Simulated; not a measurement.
# Pd(100) / 5 layers LiF / Rh(100) under bias, part 2 of 2

How much leaks through the barrier in Pd(100) / 5 layers LiF / Rh(100)?

unnamed code; plane-wave DFT, PBE+D3(BJ), PAW files; relaxation of a short slab with its lowest layers held; PAW set soft_1 (the session's first sound run).

So far. Step 2 (Relaxation of a short slab): The largest force component on a free atom ends at 0.011 eV/Å, under the tolerance of 0.03, after 7 steps.

## 3. Current against voltage

Bulk layers are now laid under and over the relaxed middle, so that the leads repeat exactly. The density is solved on a 7×7 mesh with one point along the slab's normal, since vacuum closes the cell; the transmission takes a finer 20×20 mesh, because tunnelling weighs small parts of the zone. The current is taken at 300 K, and the energy step of 0.036 eV resolves that Fermi function; the density is filled with the wider smearing of 0.1 eV, which the coarser mesh needs. The outer part of each lead acts as a reservoir. Both signs of the bias are run because the two electrodes differ.

This step: plane-wave DFT, PBE, PAW files; density and current solved under bias between two reservoirs (Landauer), middle relaxed in a short slab, bulk layers laid on; PAW set soft_1.

System of this step: Pd(100) / 5 layers LiF / Rh(100). The cell holds 36 atoms: 13 Pd, 5 F, 5 Li and 13 Rh. Its edges and angles: a = 2.751 Å, b = 2.751 Å, c = 72.494 Å, α = 90.0°, β = 90.0°, γ = 90.0°. It derives from LiF and Pd and Rh. Regions: left lead, 13 atoms (13 Pd); barrier, 10 atoms (5 F and 5 Li); right lead, 13 atoms (13 Rh). Vacuum lies along c.

File input.yaml:

```yaml
crystal:
  lattice:
    - [2.7505039575, 0.0, 0.0]
    - [0.0, 2.7505039575, 0.0]
    - [0.0, 0.0, 72.4944670629]
  atoms:
    - { symbol: Pd, position: [0.0, 0.0, 0.0965590932] }
    - { symbol: Pd, position: [0.5, 0.5, 0.1233873475] }
    - { symbol: Pd, position: [0.0, 0.0, 0.1502156018] }
    - { symbol: Pd, position: [0.5, 0.5, 0.1770438562] }
    - { symbol: Pd, position: [0.0, 0.0, 0.2038721105] }
    - { symbol: Pd, position: [0.5, 0.5, 0.2307003648] }
    - { symbol: Pd, position: [0.0, 0.0, 0.2575286192] }
    - { symbol: Pd, position: [0.5, 0.5, 0.2843568735] }
    - { symbol: Pd, position: [0.0, 0.0, 0.3111851278] }
    - { symbol: Pd, position: [0.5, 0.5, 0.3380133822] }
    - { symbol: Pd, position: [0.0, 0.0, 0.3648416365] }
    - { symbol: Pd, position: [0.5, 0.5, 0.3916954679] }
    - { symbol: Pd, position: [0.0, 0.0, 0.418594006] }
    - { symbol: F, position: [0.0, 0.0, 0.4551080353] }
    - { symbol: Li, position: [0.5, 0.5, 0.4543950564] }
    - { symbol: F, position: [0.5, 0.5, 0.483230015] }
    - { symbol: Li, position: [0.0, 0.0, 0.4828641335] }
    - { symbol: F, position: [0.0, 0.0, 0.5113997729] }
    - { symbol: Li, position: [0.5, 0.5, 0.5109832323] }
    - { symbol: F, position: [0.5, 0.5, 0.539587939] }
    - { symbol: Li, position: [0.0, 0.0, 0.5390664538] }
    - { symbol: F, position: [0.0, 0.0, 0.567657661] }
    - { symbol: Li, position: [0.5, 0.5, 0.5676825944] }
    - { symbol: Rh, position: [0.0, 0.0, 0.6027251546] }
    - { symbol: Rh, position: [0.5, 0.5, 0.6276267719] }
    - { symbol: Rh, position: [0.0, 0.0, 0.6527007842] }
    - { symbol: Rh, position: [0.5, 0.5, 0.6777747964] }
    - { symbol: Rh, position: [0.0, 0.0, 0.7028488087] }
    - { symbol: Rh, position: [0.5, 0.5, 0.727922821] }
    - { symbol: Rh, position: [0.0, 0.0, 0.7529968332] }
    - { symbol: Rh, position: [0.5, 0.5, 0.7780708455] }
    - { symbol: Rh, position: [0.0, 0.0, 0.8031448578] }
    - { symbol: Rh, position: [0.5, 0.5, 0.82821887] }
    - { symbol: Rh, position: [0.0, 0.0, 0.8532928823] }
    - { symbol: Rh, position: [0.5, 0.5, 0.8783668946] }
    - { symbol: Rh, position: [0.0, 0.0, 0.9034409068] }
kpoints:
  mp_grid: { grid: [7, 7, 1] }
hamiltonian:
  xc: pbe
  pseudopotentials: { kind: paw, paw: { folder: soft_1 } }
scf:
  occupations: { method: fermi_dirac, width: 0.1 }
  max_iter: 80
output:
  current_voltage:
    leads: [[4, 6], [30, 32]]
    bias: [0.5, -0.5, 1.0, -1.0]
    kmesh: [20, 20]
    de: 0.036
    electrode_ends: [12, 23]
  write_potential: true
  write_density: true
  volumetric_format: npy
  elf: true
```

On the command line:

```sh
$ dft run input.yaml --threads 4 --pin off --max-ram 15360MiB --backend cpu --events-out ev --progress --plain --runs-dir out
```

Numbers of over 12 decimals in the logs are rounded to 6 here.

What it wrote:

```text
[...]
Crystal: 36 atoms, lattice volume = 548.440 Å³
Basis set: ecut = 420 eV, 10927 PW (Γ)
Bands: 303, of which v1, the nominal top of the filled ones, is band 253 counted from 1 (252 counted from 0)
Symmetry: 8 space group operations
[...]
k-points: 10 of 49
[...]
SCF iter   1: F=—  HF=-179039.722728 eV  |F-HF|=—  |Δ(HF+E_count)|=         —  Δρ=2.66e-1  dr2=8.09e4  ethr=3.10e-3  ⟨swp⟩=6.7  Hψ=11405  notcnv=0  defer=50
[...]
SCF iter  18: F=-178963.277325 eV  HF=-178963.277325 eV  |F-HF|=5.46e-8  |Δ(HF+E_count)|=   4.57e-9  Δρ=1.81e-6  dr2=5.75e-8  ethr=1.98e-11  ⟨swp⟩=14.6  Hψ=11188  notcnv=0
SCF 1 converged in 18 iterations: F = -178963.277325 eV  dr2 = 5.75e-8
[...]
bias +0 V, iteration  1: dr2 2.91e-1 eV, mean Fermi level 14.0550 eV
bias +0 V, iteration  2: dr2 9.88e-3 eV, mean Fermi level 14.0553 eV
bias +0 V, iteration  3: dr2 4.86e-3 eV, mean Fermi level 14.0554 eV
bias +0 V, iteration  4: dr2 8.97e-4 eV, mean Fermi level 14.0557 eV
bias +0 V, iteration  5: dr2 2.58e-4 eV, mean Fermi level 14.0560 eV
bias +0 V, iteration  6: dr2 3.75e-5 eV, mean Fermi level 14.0559 eV
bias +0 V, iteration  7: dr2 1.38e-5 eV, mean Fermi level 14.0560 eV
bias +0 V, iteration  8: dr2 4.31e-6 eV, mean Fermi level 14.0559 eV
bias +0 V, iteration  9: dr2 2.88e-7 eV, mean Fermi level 14.0559 eV
bias +0 V, iteration 10: dr2 1.44e-7 eV, mean Fermi level 14.0559 eV
bias +0 V, iteration 11: dr2 3.38e-8 eV, mean Fermi level 14.0559 eV
bias +0.5 V, iteration  1: dr2 2.31e3 eV, mean Fermi level 14.0544 eV
bias +0.5 V, iteration  2: dr2 3.02e2 eV, mean Fermi level 14.0385 eV
bias +0.5 V, iteration  3: dr2 1.55e1 eV, mean Fermi level 14.0497 eV
bias +0.5 V, iteration  4: dr2 6.48e-1 eV, mean Fermi level 14.0519 eV
bias +0.5 V, iteration  5: dr2 5.06e-3 eV, mean Fermi level 14.0509 eV
bias +0.5 V, iteration  6: dr2 4.88e-3 eV, mean Fermi level 14.0509 eV
bias +0.5 V, iteration  7: dr2 8.54e-4 eV, mean Fermi level 14.0508 eV
bias +0.5 V, iteration  8: dr2 2.26e-5 eV, mean Fermi level 14.0509 eV
bias +0.5 V, iteration  9: dr2 2.82e-5 eV, mean Fermi level 14.0509 eV
bias +0.5 V, iteration 10: dr2 4.11e-6 eV, mean Fermi level 14.0509 eV
bias +0.5 V, iteration 11: dr2 4.72e-7 eV, mean Fermi level 14.0509 eV
bias +0.5 V, iteration 12: dr2 1.37e-7 eV, mean Fermi level 14.0509 eV
bias +0.5 V, iteration 13: dr2 2.70e-8 eV, mean Fermi level 14.0509 eV
bias -0.5 V, iteration  1: dr2 4.37e-2 eV, mean Fermi level 14.0617 eV
bias -0.5 V, iteration  2: dr2 4.39e-2 eV, mean Fermi level 14.0598 eV
bias -0.5 V, iteration  3: dr2 3.88e-3 eV, mean Fermi level 14.0604 eV
bias -0.5 V, iteration  4: dr2 4.84e-4 eV, mean Fermi level 14.0604 eV
bias -0.5 V, iteration  5: dr2 4.94e-6 eV, mean Fermi level 14.0605 eV
bias -0.5 V, iteration  6: dr2 1.83e-6 eV, mean Fermi level 14.0604 eV
bias -0.5 V, iteration  7: dr2 2.07e-5 eV, mean Fermi level 14.0604 eV
bias -0.5 V, iteration  8: dr2 2.61e-6 eV, mean Fermi level 14.0604 eV
bias -0.5 V, iteration  9: dr2 3.00e-7 eV, mean Fermi level 14.0604 eV
bias -0.5 V, iteration 10: dr2 2.34e-8 eV, mean Fermi level 14.0604 eV
bias +1 V, iteration  1: dr2 3.11e-2 eV, mean Fermi level 14.0457 eV
bias +1 V, iteration  2: dr2 9.07e-2 eV, mean Fermi level 14.0480 eV
bias +1 V, iteration  3: dr2 1.23e-2 eV, mean Fermi level 14.0469 eV
bias +1 V, iteration  4: dr2 2.15e-3 eV, mean Fermi level 14.0469 eV
bias +1 V, iteration  5: dr2 9.92e-4 eV, mean Fermi level 14.0465 eV
bias +1 V, iteration  6: dr2 8.82e-4 eV, mean Fermi level 14.0465 eV
[...]
bias -1 V, iteration  4: dr2 1.14e-2 eV, mean Fermi level 14.0646 eV
bias -1 V, iteration  5: dr2 1.76e-4 eV, mean Fermi level 14.0649 eV
bias -1 V, iteration  6: dr2 4.05e-3 eV, mean Fermi level 14.0650 eV
bias -1 V, iteration  7: dr2 5.08e-5 eV, mean Fermi level 14.0648 eV
bias -1 V, iteration  8: dr2 3.13e-4 eV, mean Fermi level 14.0647 eV
bias -1 V, iteration  9: dr2 4.34e-5 eV, mean Fermi level 14.0647 eV
bias -1 V, iteration 10: dr2 4.77e-6 eV, mean Fermi level 14.0647 eV
bias -1 V, iteration 11: dr2 2.83e-6 eV, mean Fermi level 14.0647 eV
bias -1 V, iteration 12: dr2 2.79e-7 eV, mean Fermi level 14.0647 eV
bias -1 V, iteration 13: dr2 1.10e-6 eV, mean Fermi level 14.0647 eV
bias -1 V, iteration 14: dr2 1.23e-6 eV, mean Fermi level 14.0647 eV
bias -1 V, iteration 15: dr2 3.30e-8 eV, mean Fermi level 14.0647 eV
transmission: 363 of 3630 steps passed
transmission: 728 of 3630 steps passed
[...]
transmission: 3630 of 3630 steps passed
[...]
SCF converged after 18 iterations
Free energy (F): -178963.277325 eV
[...]
Internal energy: -178961.838378 eV  (E = F + TS)
E sigma→0 (E₀):  -178962.557852 eV
Entropy (-TS):   -1.438946 eV (-39.971 meV/atom)
Fermi energy:    14.052054 eV
[...]
--- Band table (eV; the first three rows and the last of 10) ---
  k-point 0: bands = [... 249 lower, 13.6734, 13.6734, 13.7058, 13.8222, 13.9084, 13.9114, 13.9551, 13.9551, ... 46 higher]
  k-point 1: bands = [... 249 lower, 13.4844, 13.4938, 13.5149, 13.5177, 13.6389, 13.6725, 13.7105, 13.8056, ... 46 higher]
  k-point 2: bands = [... 249 lower, 13.6219, 13.6300, 13.6836, 13.7817, 13.8072, 13.8301, 13.8603, 13.8761, ... 46 higher]
  k-point 9: bands = [... 249 lower, 14.4765, 14.4823, 14.4870, 14.5155, 14.5756, 14.6661, 14.7140, 14.8992, ... 46 higher]
--- Current–voltage curve ---
  leads      : [4, 6] from 7.00 to 30.35 and [30, 32] from 45.50 to 65.49 Å, reservoirs outside 21.86 and 52.77
  electrodes : end at 30.35 and 43.69 Å
  density    : 344 bands, filled at a thermal energy of 1.000e-1 eV; current at 300 K
  bias (V)   current (A)   every other point   every other energy   edges, levels   drop (V)   electrons moved   misfit (meV)   iterations
        +0      0.0000e0            0.0000e0             0.0000e0        0.0000e0     +0.000            0.00e0           41.1   11
      +0.5    3.2910e-11          3.0496e-11           3.2716e-11       1.6107e-9     +0.499           1.91e-3           41.8   13
      -0.5   -6.4304e-12         -5.3582e-12          -6.4590e-12      4.7191e-11     -0.500          -1.90e-3           42.1   10
        +1    2.5387e-11          2.3073e-11           2.5388e-11       1.6859e-9     +0.998           3.83e-3           42.5   19
        -1   -1.1962e-11         -1.2269e-11          -1.1971e-11      8.2046e-10     -1.000          -3.79e-3           42.8   15
  At 0 V the conductance is 1.7057e-11 S, 2.2547e8 S/m².
```

It took 54 min on 4 threads of Arm Neoverse V1, shared host; peak memory 4.8 GiB; 2.5 h of CPU time.

This run has no spin polarisation although its electron count is odd.

This step gave:

* free energy: -178963.2773 eV
* energy at zero smearing: -178962.5579 eV
* Fermi energy: 14.05 eV
* conductance at 0 V: 2.25e8 S/m²
* conductance at 0 V per cell: 2.20e-7 G₀
* current at 0.5 V: 3.29e-11 A
* voltage drop at 0.5 V: 0.4989 V
* current at -0.5 V: -6.43e-12 A
* voltage drop at -0.5 V: -0.5000 V
* current at 1 V: 2.54e-11 A
* voltage drop at 1 V: 0.9979 V
* current at -1 V: -1.20e-11 A
* voltage drop at -1 V: -0.9999 V
* cell area: 7.565 Å²
* I/V at the lowest positive bias, per cell: 8.49e-7 G₀

Cell area 7.565 Å². The current through one cell, I by bias:

| bias (V) | current through one cell, I (pA) |
| --- | --- |
| -1.000 | -12.0 |
| -0.500 | -6.43 |
| 0.000 | 0 |
| 0.500 | 32.9 |
| 1.000 | 25.4 |

Curves for up to five of the biases; the window between the two Fermi levels is ±V/2. Transmission per spin, zone mean against energy, zero at the mean Fermi level; read off at these points:

| energy (eV) | 0 V | 0.5 V | -0.5 V | 1 V | -1 V |
| --- | --- | --- | --- | --- | --- |
| -0.792 | - | - | - | 4.6e-7 | 5.3e-7 |
| -0.684 | - | - | - | 3.7e-7 | 4.5e-7 |
| -0.576 | - | - | - | 3.3e-7 | 2.1e-7 |
| -0.468 | - | 4.5e-7 | 3.6e-7 | 3.4e-7 | 8.8e-8 |
| -0.324 | - | 5.2e-7 | 2.5e-7 | 4.1e-7 | 1.2e-7 |
| -0.216 | 5.4e-7 | 6.0e-7 | 1.7e-7 | 5.7e-7 | 1.3e-7 |
| -0.180 | 6.1e-7 | 7.2e-7 | 1.7e-7 | 4.7e-7 | 1.6e-7 |
| -0.108 | 4.3e-7 | 7.5e-7 | 1.5e-7 | 4.9e-7 | 1.8e-7 |
| 0.000 | 1.6e-7 | 9.4e-7 | 1.6e-7 | 5.2e-7 | 1.7e-7 |
| 0.108 | 3.4e-7 | 1.5e-6 | 1.6e-7 | 2.1e-7 | 1.6e-7 |
| 0.216 | 1.9e-7 | 2.4e-7 | 2.0e-7 | 2.1e-7 | 1.6e-7 |
| 0.324 | - | 1.1e-7 | 2.2e-7 | 1.8e-7 | 1.5e-7 |
| 0.468 | - | 9.8e-8 | 2.3e-7 | 9.2e-8 | 2.4e-7 |
| 0.576 | - | - | - | 9.7e-8 | 2.4e-7 |
| 0.684 | - | - | - | 9.6e-8 | 3.0e-7 |
| 0.792 | - | - | - | 9.6e-8 | 2.6e-7 |

Table of open channels of the leads at 0 V, zone mean by energy, zero at the Fermi level:

| energy (eV) | channels left | channels right |
| --- | --- | --- |
| -0.288 | 2.31 | 2.08 |
| -0.252 | 2.32 | 2.19 |
| -0.216 | 2.43 | 2.16 |
| -0.180 | 2.49 | 2.11 |
| -0.144 | 2.4 | 2.13 |
| -0.108 | 2.11 | 2.21 |
| -0.072 | 1.86 | 2.35 |
| -0.036 | 1.59 | 2.35 |
| 0.000 | 1.40 | 2.23 |
| 0.036 | 1.23 | 2.32 |
| 0.072 | 1.13 | 2.37 |
| 0.108 | 1.08 | 2.35 |
| 0.144 | 0.922 | 2.31 |
| 0.180 | 0.902 | 2.45 |
| 0.216 | 0.912 | 2.54 |
| 0.252 | 0.723 | 2.58 |
| 0.288 | 0.623 | 2.65 |

The Hartree potential energy less that at 0 V, planar mean by z:

| z (Å) | 0.5 V (eV) | -0.5 V (eV) | 1 V (eV) | -1 V (eV) |
| --- | --- | --- | --- | --- |
| 0.0 | -0.00311 | 0.007 | -0.0106 | 0.0151 |
| 2.5 | 0.111 | -0.109 | 0.219 | -0.216 |
| 5.0 | 0.220 | -0.220 | 0.439 | -0.439 |
| 7.5 | 0.244 | -0.245 | 0.490 | -0.490 |
| 10.0 | 0.245 | -0.246 | 0.491 | -0.491 |
| 12.5 | 0.245 | -0.245 | 0.491 | -0.491 |
| 15.0 | 0.245 | -0.245 | 0.491 | -0.491 |
| 17.5 | 0.245 | -0.245 | 0.490 | -0.491 |
| 20.0 | 0.244 | -0.246 | 0.489 | -0.492 |
| 22.5 | 0.245 | -0.245 | 0.490 | -0.491 |
| 25.0 | 0.245 | -0.245 | 0.491 | -0.491 |
| 27.5 | 0.245 | -0.246 | 0.491 | -0.492 |
| 30.0 | 0.245 | -0.245 | 0.490 | -0.491 |
| 32.5 | 0.193 | -0.194 | 0.387 | -0.388 |
| 35.0 | 0.0868 | -0.0876 | 0.174 | -0.176 |
| 37.5 | -0.0276 | 0.0267 | -0.0547 | 0.0530 |
| 40.0 | -0.147 | 0.147 | -0.294 | 0.293 |
| 42.5 | -0.245 | 0.245 | -0.490 | 0.490 |
| 45.0 | -0.255 | 0.255 | -0.510 | 0.510 |
| 47.5 | -0.255 | 0.255 | -0.510 | 0.509 |
| 50.0 | -0.255 | 0.254 | -0.509 | 0.509 |
| 52.5 | -0.254 | 0.255 | -0.507 | 0.509 |
| 55.0 | -0.254 | 0.254 | -0.507 | 0.507 |
| 57.5 | -0.255 | 0.254 | -0.509 | 0.509 |
| 60.0 | -0.255 | 0.254 | -0.509 | 0.509 |
| 62.5 | -0.255 | 0.254 | -0.510 | 0.509 |
| 65.0 | -0.256 | 0.254 | -0.510 | 0.508 |
| 67.5 | -0.228 | 0.233 | -0.460 | 0.465 |
| 70.0 | -0.117 | 0.123 | -0.240 | 0.246 |

Valence density in the ca plane at fractional y = 0.000, with atoms of Pd and F and Li and Rh within 0.2 Å of it. It is the smooth field of the valence electrons, not physical close to the nuclei.

Values in units of 1e0 e/Å³, 5 rows by 16 columns, each cell a mean:
```
0.3 0.2 5.4 5.2 0.2 0.3 6.4 4.1 0.4 4.8 0.5 2.1 0.3 4.7 0.7 2.0
0.2 0.2 0.8 0.8 0.2 0.2 0.9 0.6 0.1 0.4 0.1 0.1 0.1 0.4 0.1 0.1
0.2 0.2 0.3 0.3 0.2 0.2 0.3 0.2 0.1 0.1 0.1 0.1 0.1 0.1 0.1 0.1
0.2 0.2 1.8 1.8 0.2 0.2 2.2 1.4 0.2 1.1 0.2 0.2 0.1 1.1 0.2 0.2
0.3 0.2 7.4 7.0 0.2 0.3 8.7 5.7 0.5 7.6 0.7 4.0 0.4 7.5 1.0 3.9
```
Columns run along c (16.0 Å, from fractional 0.33 to 0.55 of the cell), rows up along a (2.8 Å). Atoms in or near the plane, at fractional coordinates: Pd at (0.36, 0.00), Pd at (0.42, 0.00), F at (0.46, 0.00), Li at (0.48, 0.00), F at (0.51, 0.00), Li at (0.54, 0.00).

ELF in the ca plane at fractional y = 0.000, with atoms of Pd and F and Li and Rh within 0.2 Å of it. It is the smooth field of the valence electrons, not physical close to the nuclei.

Ten even steps from '0' (0.15 × 1e-1) to '9' (9.44 × 1e-1), each cell a mean:
```
21111243243111123422430277786128602787872178
11111234432111112344420168874001001578751000
22112222322211121223210024531000000245410000
22122221122221222112210000000000000000000000
22112222222221121122210012210000000022200000
11111223432111112333320147762000000467630000
21111243343111113433420278885015302787861044
21111342234111123322430377586149903775772299
```
Columns run along c (16.0 Å, from fractional 0.33 to 0.55 of the cell), rows up along a (2.8 Å). Atoms in or near the plane, at fractional coordinates: Pd at (0.36, 0.00), Pd at (0.42, 0.00), F at (0.46, 0.00), Li at (0.48, 0.00), F at (0.51, 0.00), Li at (0.54, 0.00).

Electrostatic potential energy in the ca plane at fractional y = 0.000, with atoms of Pd and F and Li and Rh within 0.2 Å of it. With pseudopotentials it is smooth inside the atoms' cores, unlike the true potential.

Ten even steps from '0' (-44 eV) to '9' (17 eV), each cell a mean:
```
98400159999972001699832489744799423897446995
99632479999985325899976899877899867999778998
99977899999998778999999999999999999999999999
99999999999999999999999999999999999999999999
99988999999999889999999999999999999999999999
99754689999997546999998999988999989999889999
98510269999984103799953599755899635898557997
98300048999972001699721389633698312797336894
```
Columns run along c (16.0 Å, from fractional 0.34 to 0.57 of the cell; values clipped at the 3rd and 97th percentile), rows up along a (2.8 Å). Atoms in or near the plane, at fractional coordinates: Pd at (0.36, 0.00), Pd at (0.42, 0.00), F at (0.46, 0.00), Li at (0.48, 0.00), F at (0.51, 0.00), Li at (0.54, 0.00).

The biased cycles converged, and the potential of a lead differs from one period to the next by at most 43 meV, within some hundredths of an eV as wanted.

By hand: at 1 V the transmission averages 3.2e-7 per spin between −V/2 and V/2, so I ≈ G0 T V = 7.748×10⁻⁵ S × 3.2e-7 × 1 V = 2.5e-11 A, against 2.5e-11 A from the program's sum.

## 4. Differences of the sweep

This step: plane-wave DFT, PBE, PAW files; density and current solved under bias between two reservoirs (Landauer), differences of the sweep; PAW set soft_1.

dI/dV by differences against bias:

| bias (V) | dI/dV by differences (G0 a cell) |
| --- | --- |
| -0.750 | 1.4e-7 |
| -0.250 | 1.7e-7 |
| 0.250 | 8.5e-7 |
| 0.750 | -1.9e-7 |

Rectification, by row:

| \|V\| (V) | I(+V) / \|I(-V)\| |
| --- | --- |
| 0.5 | 5.118 |
| 1 | 2.122 |

## 5. What came out

```json
{
  "conductance at 0 V": "2.3e8 S/m²",
  "current density at -1 V": "-1.58e8 A/m²",
  "current density at -0.5 V": "-84999400 A/m²",
  "current density at 0.5 V": "4.35e8 A/m²",
  "current density at 1 V": "3.36e8 A/m²",
  "voltage drop at 1 V": "0.998 V"
}
```

In words: The junction passes 3.4e8 A/m² at 1 V and has a conductance of 2.3e8 S/m² at 0 V. With 2.2e-7 G0 per surface cell the junction is in the tunnelling regime. 99.8 % of the bias falls between the cuts in the two leads at 1 V, the rest at the reservoirs. From 0.5 to 1 V in size, I/V changes by a factor of 0.39 on the positive branch (sublinear) and 0.93 on the negative one (near linear). The current falls between 0.5 and 1 V, a negative differential conductance; with so few voltages its onset is rough. The conductance at 0 V is 0.26 times I/V at 0.5 V: the 0 V transmission averaged over ±0.25 eV is 3.1e-7; the step from there to 8.5e-7 is the change of the transmission under bias. At ±1 V the current is 2.1 times larger when the lower lead has the higher Fermi level, and the half mesh gives the same sense (1.9). The program's estimate of what unresolved edges and levels may hide is 69 times the current at worst; it passes a fifth at 0.5, -0.5, 1 and -1 V, so those currents, and ratios taken from them, are uncertain by as much. On every other k-point the current differs by up to 17 % (at -0.5 V), so the mesh isn't converged. A semilocal functional makes the barrier's gap too small, which is expected to leave the current too high. The LiF is strained by -3.4 % in plane. Rh(100) is stretched by 2.3 % in plane to fit Pd(100), at its own atomic volume.

[Logs are printed without paths, hosts, clocks, repeated set-up lines and the standing remarks that a program may print on its own settings, such as how far it seeks lower states.]

[Hosts, paths, dates, database ids (printed as entryN), source tags and the programs' standing remarks are cut or masked in the printed files.]
